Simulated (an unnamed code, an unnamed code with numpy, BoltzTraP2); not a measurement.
# What limits the mobility in LuSb (invented, started as zincblende)

Estimate the carrier mobilities of LuSb (invented, started as zincblende) from masses, dielectric constants, phonons and deformation potentials. The cell was relaxed beforehand at this level; its volume lies 30.1 % under that of the starting entry.

Method: DFT PBEsol, scalar-relativistic, plane waves, PAW, in the unnamed code.

## (1) Starting point

Symmetry: F-43m, No. 216, cubic system. The conventional cell has a = 6.745 Å, b = 6.745 Å, c = 6.745 Å, α = 90.00°, β = 90.00°, γ = 90.00°. Nearest to Lu lie 4 Sb at 2.92 Å. Nearest to Sb lie 4 Lu at 2.92 Å. Farther neighbours are not listed.

## (2) Tight relaxation

The runs that follow take small differences, which need a base closer to rest than an ordinary relaxation gives.

Input file input.yaml:

```yaml
crystal:
  lattice:
    - [0.0, 3.3726785384, 3.3726785384]
    - [3.3726785384, 0.0, 3.3726785384]
    - [3.3726785384, 3.3726785384, 0.0]
  atoms:
    - { symbol: Lu, position: [0.0, 0.0, 0.0] }
    - { symbol: Sb, position: [0.75, 0.75, 0.75] }
kpoints:
  mp_grid: { grid: [8, 8, 8] }
hamiltonian:
  xc: pbesol
scf:
  occupations: { method: fixed }
output:
  forces: true
  stress: true
  eigenvalues: true
relax:
  adjacent_minimum: "off"
  f_tol: 0.001
  max_steps: 60
  cell: { stress_tol: 0.01 }
```

The run is started by

```bash
$ dft run input.yaml --threads 2 --pin off --max-ram 5120MiB --backend cpu --events-out ev --progress --plain --runs-dir out
```

Numbers of over 12 decimals in the logs are rounded to 6 here.

The program printed:

```text
Engine: dft, aarch64-unknown-linux-gnu
Pseudopotentials: kind: paw
Pseudopotential: Lu, paw, valence charge 25, recommended cutoff 420 eV (normal), Lu.paw
Pseudopotential: Sb, paw, valence charge 15, recommended cutoff 420 eV (normal), Sb.paw
Functional definition: PBEsol
  exchange = pbesol_x
  correlation = pbesol_c
Crystal: 2 atoms, lattice volume = 76.728 Å³
[...]
--- Relaxed structure (3 steps of the walk, 3 accepted, 1 SCFs on fresh bases) ---
  F+E_penalty+E_count = -21020.42521165 eV   max|allowed force component| = 8.211e-17 eV/Å   (the final SCF, on the basis selected at the relaxed cell)
  cell:  # Å, volume = 76.6804 Å³
    - [0, 3.371978, 3.371978]
    - [3.371978, 0, 3.371978]
    - [3.371978, 3.371978, 0]
  atoms:
    - { symbol: Lu, position: [0, 0, 0] }
    - { symbol: Sb, position: [0.750000, 0.750000, 0.750000] }
[key lines of the parts left out:]
SCF converged after 6 iterations
Free energy (F): -21020.425212 eV
Fermi energy:    6.879252 eV
P = ⅓ Tr σ = -0.0000 GPa (-0.000 kbar)
```

Run time: 14 s. Hardware: 2 threads of Arm Neoverse V2, shared host; peak memory 0.4 GiB; 28 s of CPU time.

Little changed from the start: no atom moved by 0.005 Å and no cell edge by 0.1 %.

This step gave:

```
free energy                         : -21020.4252 eV
pressure                            : -1.10e-5 GPa
energy per atom                     : -10510.2126 eV
volume per atom                     : 38.34 Å³
VBM k                               : 0, -0.5, -0.5
CBM k                               : 0, -0.5, -0.5
gap on the ground-state mesh        : 1.450 eV
direct gap on the ground-state mesh : 1.450 eV
```

## (3) Curvature at the band edges

Central differences along 13 directions give the curvature at each extremum. Two step lengths are used, which the caption names.

Input file input.yaml:

```yaml
crystal:
  lattice:
    - [0.0, 3.3719777722, 3.3719777722]
    - [3.3719777722, 0.0, 3.3719777722]
    - [3.3719777722, 3.3719777722, 0.0]
  atoms:
    - { symbol: Lu, position: [0.0, 0.0, 0.0] }
    - { symbol: Sb, position: [0.75, 0.75, 0.75] }
kpoints:
  mp_grid: { grid: [8, 8, 8] }
hamiltonian:
  xc: pbesol
scf:
  occupations: { method: gaussian, width: 0.01 }
  n_extra_bands: 8
output:
  eigenvalues: true
  eigenstates:
    kpoints:
      - [0.0, -0.5, -0.5]
      - [0.0, -0.495706665, -0.495706665]
      - [0.004293335, -0.5, -0.495706665]
      - [0.004293335, -0.495706665, -0.5]
      - [0.003035847, -0.496964153, -0.493928307]
      - [-0.003035847, -0.496964153, -0.5]
      - [0.003035847, -0.493928307, -0.496964153]
      - [-0.003035847, -0.5, -0.496964153]
      [... 98 more points cut here ...]
checkpoint:
  read: start.run
  write: ck
  compress: false
  write_wavefunctions: false
  write_every: 100000
```

The program printed:

```text
Warning: checkpoint.read: basis.xc_grid differs: saved 2, current 1 (points along each axis for each point of the dense box; where the key is left out runs that use forces, runs that use the stress, dielectric runs by a finite field, finite-displacement phonons, runs of phonons.displacement_patterns under a GGA or a meta-GGA, phonons by method: dfpt, dielectric runs by the response, runs on support functions, runs on [...]
[...]
--- Band table (eV; the first three rows and the last of 29) ---
  k-point 0: bands = [... 16 lower, 2.4000, 6.4601, 6.4601, 6.4601, 9.6785, 10.0662, 10.0662, 13.6552, ... 4 higher]
  k-point 1: bands = [... 16 lower, 2.4006, 6.0790, 6.5002, 6.5002, 9.9859, 9.9859, 10.2474, 12.6857, ... 4 higher]
  k-point 2: bands = [... 16 lower, 2.4007, 5.4138, 6.5852, 6.5852, 9.9256, 9.9256, 11.0118, 11.4598, ... 4 higher]
  k-point 28: bands = [... 16 lower, 2.3919, 5.1827, 5.6648, 6.7209, 8.5855, 10.0185, 10.3833, 11.0856, ... 4 higher]
[key lines of the parts left out:]
SCF converged after 2 iterations
Free energy (F): -21020.425209 eV
Fermi energy:    7.604150 eV
```

The job ended after 14 s (2 threads; peak memory 0.38 GiB).

This step gave:

```yaml
gap: 1.450 eV
least_direct_gap_at_the_extrema: 1.450 eV
```

Principal masses from central differences at 0.008 and 0.03 1/Å; none where several bands meet, where no mass tensor could be fitted or where the gap at the point is too small for a parabola. Band extrema:

| band | point | k1 | k2 | k3 | valleys in the zone | degeneracy | E - E_VBM (eV) | direct gap there (eV) | m1 (m_e) | m2 (m_e) | m3 (m_e) | DOS mass of one valley (m_e) | conductivity mass (m_e) | non-parabolicity (1/eV) |
| --- | --- | --- | --- | --- | --- | --- | --- | --- | --- | --- | --- | --- | --- | --- |
| conduction | X | 0 | -0.5 | -0.5 | 3 | 1 | 1.45 | 1.45 | 1.18 | 1.18 | 1.26 | 1.21 | 1.21 | - |
| valence | X | 0 | -0.5 | -0.5 | 3 | 2 | 0 | 1.45 | - | - | - | - | - | - |

The refined gap is 1.450 eV, within a few meV of the value on the ground-state mesh. Spin–orbit coupling is left out, and with these heavy atoms it can move the edges and change the masses.

## (4) Deformation potentials

Levels of different cells share no zero. Differences between bands need none; single edges are taken against the potential at the nuclei and a deep semicore band.

This step: DFT PBEsol, scalar-relativistic, plane waves, PAW (unnamed code with numpy post-processing).

This step gave:

```yaml
bulk_modulus: 42.2 GPa
conduction_volume_potential: 4.088 eV, from the deepest semicore band
valence_volume_potential: 2.704 eV, from the deepest semicore band
c11: 44.6 GPa
c12: 40.9 GPa
c44: 6.3 GPa
u_of_the_x_valleys: -1.731 eV, Herring-Vogt Xi_u of that conduction valley
volume_deformation_potential_of_the_gap: 1.385 eV, dE_gap/dlnV
pressure_coefficient_of_the_gap: -32.8 meV/GPa
```

Central differences at +-0.005; hydro per unit volume strain; trig: xy = yz = xz; mean over a degenerate set; potential at the nuclei: smooth potential under a Gaussian of 0.2 Å, mean over atoms; neither reference gives absolute potentials. Deformation, by row:

| strain | band | point | kx (Å⁻¹) | ky (Å⁻¹) | kz (Å⁻¹) | dE/d(strain), from the electrostatic potential at the nuclei (eV) | the same from the deepest semicore band (eV) | lowest branch less the mean (eV) | highest branch less the mean (eV) |
| --- | --- | --- | --- | --- | --- | --- | --- | --- | --- |
| hydro | conduction | X | -0.932 | 0 | 0 | 2.718 | 4.088 | - | - |
| hydro | valence | X | -0.932 | 0 | 0 | 1.333 | 2.704 | 0 | 0 |
| zz | conduction | X | -0.932 | 0 | 0 | 3.315 | 4.671 | - | - |
| zz | conduction | X | 0 | 0 | -0.932 | 1.584 | 2.94 | - | - |
| zz | valence | X | -0.932 | 0 | 0 | 0.007 | 1.363 | -0.608 | 0.608 |
| zz | valence | X | 0 | 0 | -0.932 | 4.035 | 5.39 | 0 | 0 |
| trig | conduction | X | -0.932 | 0 | 0 | -0.005 | -0.004 | - | - |
| trig | valence | X | -0.932 | 0 | 0 | 0.005 | 0.005 | -6.817 | 6.817 |

One per cent more volume, by uniform scaling, moves the gap of 1.45 eV by +14 meV.

## (5) Zone-centre phonons and dielectric response

The response to fields and displacements at Γ gives ε∞, the Born charges and the optical modes.

This step: DFT PBEsol, scalar-relativistic, plane waves, PAW (unnamed code).

input.yaml, the sections that differ from step 3:

```yaml
scf:
  occupations: { method: fixed }
output:
  eigenvalues: true
phonons:
  method: dfpt
  dielectric: true
  rigid_motions: translations
# crystal, kpoints, hamiltonian: as in step 3
# checkpoint: removed
```

The program printed:

```text
[...]
Crystal: 2 atoms, lattice volume = 76.680 Å³
Basis set: ecut = 420 eV, 1459 PW (Γ), exchange–correlation on 64×64×64 points (8 copies of the dense FFT grid, shifted against one another)
Bands: 24, of which v1, the nominal top of the filled ones, is band 20 counted from 1 (19 counted from 0)
Symmetry: 24 space group operations
k-points: 95 of 512 (irreducible under 4 space group operations, time reversal used)
[...]
optical modes at Γ + LO–TO along q̂ = [1.0000, 0.0000, 0.0000]:
      ω (cm⁻¹)  modes    IR ((D/Å)²/amu)
[...]
optical modes at Γ + LO–TO along q̂ = [0.0000, 1.0000, 0.0000]:
      ω (cm⁻¹)  modes    IR ((D/Å)²/amu)
        148.73      2             4.4167
        172.65      1             2.2084
  optical modes at Γ + LO–TO along q̂ = [0.0000, 0.0000, 1.0000]:
      ω (cm⁻¹)  modes    IR ((D/Å)²/amu)
        148.73      2             4.4167
        172.65      1             2.2084
[key lines of the parts left out:]
SCF converged after 9 iterations
Free energy (F): -21020.425212 eV
Fermi energy:    6.879252 eV
```

Wall time 91 s (2 threads); peak memory 0.94 GiB.

This step gave:

```yaml
vbm_k: -0.5, 0, -0.5
cbm_k: -0.5, 0, -0.5
gamma_frequencies: 0, 0, 0, 148.7, 148.7, 148.7 cm⁻¹ (negative: imaginary), no LO-TO term
point_group: -43m
```

ε∞:

```
7.99 0.00 0.00
0.00 7.99 0.00
0.00 0.00 7.99
```

ε₀ (ions relaxed, fixed cell):

```
10.77  0.00  0.00
 0.00 10.77  0.00
 0.00  0.00 10.77
```

Born charge (rows field, columns displacement) (e), principal values of the symmetric part by kind of site:

| atom | atoms with these values | low | middle | high | mean |
| --- | --- | --- | --- | --- | --- |
| Lu1 | 1 | 2.62 | 2.62 | 2.62 | 2.62 |
| Sb2 | 1 | -2.62 | -2.62 | -2.62 | -2.62 |

In full for Lu1:

```
2.62 0.00 0.00
0.00 2.62 0.00
0.00 0.00 2.62
```

Transverse modes. Infrared lines, with heights relative to the strongest:

| position (cm⁻¹) | label | IR intensity ((D/A)^2/amu), degenerate modes summed, relative |
| --- | --- | --- |
| 149 | T2 | 100 |

No LO-TO term; unit eigenvectors of the mass-weighted matrix. The modes at Γ (shares of kinetic energy by element, %):

| mode | frequency (cm⁻¹) | symmetry | Lu % | Sb % |
| --- | --- | --- | --- | --- |
| 1 | 0.0 | T2 | 59 | 41 |
| 2 | 0.0 | T2 | 59 | 41 |
| 3 | 0.0 | T2 | 59 | 41 |
| 4 | 148.7 | T2 | 41 | 59 |
| 5 | 148.7 | T2 | 41 | 59 |
| 6 | 148.7 | T2 | 41 | 59 |

Displacements in mode 5 (148.7 cm⁻¹), the largest set to 1:
```
Lu1  0.00 -0.70 -0.03
Sb2  0.00  1.00  0.05
```

The ions raise the dielectric constant from 7.99 to 10.8, as means over the axes. At Γ itself the modes leave out the LO-TO term; with it the longitudinal polar modes lie above their transverse partners.

## (6) Models fed with these numbers

The masses and dielectric data now enter closed formulas: Feynman's polaron for polar coupling.

This step: DFT PBEsol, scalar-relativistic, plane waves, PAW (unnamed code with numpy post-processing).

Numbers from this step:

* Fröhlich estimate of the gap shift: -48.2 meV, zero-point, weak-coupling estimate

Isotropic Froehlich model, one effective LO mode; binding, v, w, mass and radius near 0 K, while the mobility takes v and w at 300 K. Polarons, by row:

| carrier | Froehlich alpha | alpha hw (meV) | Feynman binding energy (meV) | v | w | model mass v²/w² (band masses) | radius (Å) | Hellwarth mobility at 300 K (cm²/Vs) |
| --- | --- | --- | --- | --- | --- | --- | --- | --- |
| electron | 0.894 | 19.1 | 19.4 | 3.05 | 2.83 | 1.16 | 32.6 | 31.2 |
| hole | 1.36 | 29.1 | 29.7 | 3.11 | 2.77 | 1.26 | 17.3 | 8.61 |

Polar modes alone. Electron mobility, Hellwarth polaron against temperature:

| temperature (K) | electron mobility, Hellwarth polaron (cm²/Vs) |
| --- | --- |
| 100 | 110 |
| 150 | 59.4 |
| 200 | 43.5 |
| 300 | 31.2 |
| 400 | 25.7 |
| 500 | 22.5 |
| 700 | 18.8 |

Polar modes alone. Hole mobility, Hellwarth polaron against temperature:

| temperature (K) | hole mobility, Hellwarth polaron (cm²/Vs) |
| --- | --- |
| 100 | 29.7 |
| 150 | 16.1 |
| 200 | 11.9 |
| 300 | 8.61 |
| 400 | 7.18 |
| 500 | 6.33 |
| 700 | 5.32 |

Formulas: α = (e²/4πε₀ħ)(1/ε∞ − 1/ε₀)√(m/2ħω) with the density-of-states mass of one valley; Feynman's variational v and w at temperature (Ōsaka), with Hellwarth's mobility on the conductivity mass; acoustic rate ∝ D² kT g(E)/C; Brooks–Herring impurities; elastic rates added at each energy, and the polar term solved with its in-scattering on Rode's ladder of energies E ± ħω; hydrogenic level 13.6 eV · m/ε₀² on the conductivity mass.

The models took:

| Item | Value |
| --- | --- |
| masses from | DFT PBEsol, scalar-relativistic, plane waves, PAW  |
| coupling from | DFT PBEsol, scalar-relativistic, plane waves, PAW  |
| ε∞ | 7.992  |
| ε static | 10.77  |
| LO energy | 21.41 meV, effective (Hellwarth-Biaggio B) |
| longitudinal modulus | 48.2 GPa |
| potential reference | deepest semicore band  |
| electron DOS mass | 1.21 m_e, one valley and band |
| electron conductivity mass | 1.21 m_e |
| electron valleys or bands | 3  |
| hole DOS mass | 2.79 m_e, one valley and band |
| hole conductivity mass | 2.66 m_e |
| hole valleys or bands | 6  |

## (7) Summary of results

```yaml
electron_polaron: α = 0.894, binding 19.4 meV, Hellwarth mobility (polar modes) 31.2 cm²/Vs at 300 K
hole_polaron: α = 1.36, binding 29.7 meV, Hellwarth mobility (polar modes) 8.61 cm²/Vs at 300 K
froehlich_estimate_of_the_gap_shift: -48.2 meV, zero-point, weak-coupling estimate
```

**Reading.** The electron couples weakly to the polar modes (α under 1), and a band picture holds. The hole couples with intermediate strength, and forms a large polaron of raised mass. No relaxation-time mobility is given for the electron: the model takes no shear part into its acoustic potential for this edge. No relaxation-time mobility is given for the hole: the model takes no shear part into its acoustic potential for this edge. The continuum model cannot tell whether a carrier traps itself on a few atoms, as holes do in many halides and oxides. These are closed-form models on parabolic, isotropic bands, good for trends. They leave out intervalley, optical deformation and piezoelectric scattering, so where polar coupling is weak the mobilities can be several times too high, for holes up to ten times. Semilocal functionals usually give gaps that are too small, and light masses that are too light along with them. Spin–orbit coupling is left out, which can shift and split bands of the heavier elements. The structure was built on a prototype and is not known to exist; its stability against other structures was not tested.

[Launcher and loader lines and one remark on files are left out of these logs.]

[Logs are printed without paths, hosts, clocks, repeated set-up lines and the standing remarks that a program may print on its own settings, such as how far it seeks lower states.]

[Hosts, paths, dates, database ids (printed as entryN), source tags and the programs' standing remarks are cut or masked in the printed files.]
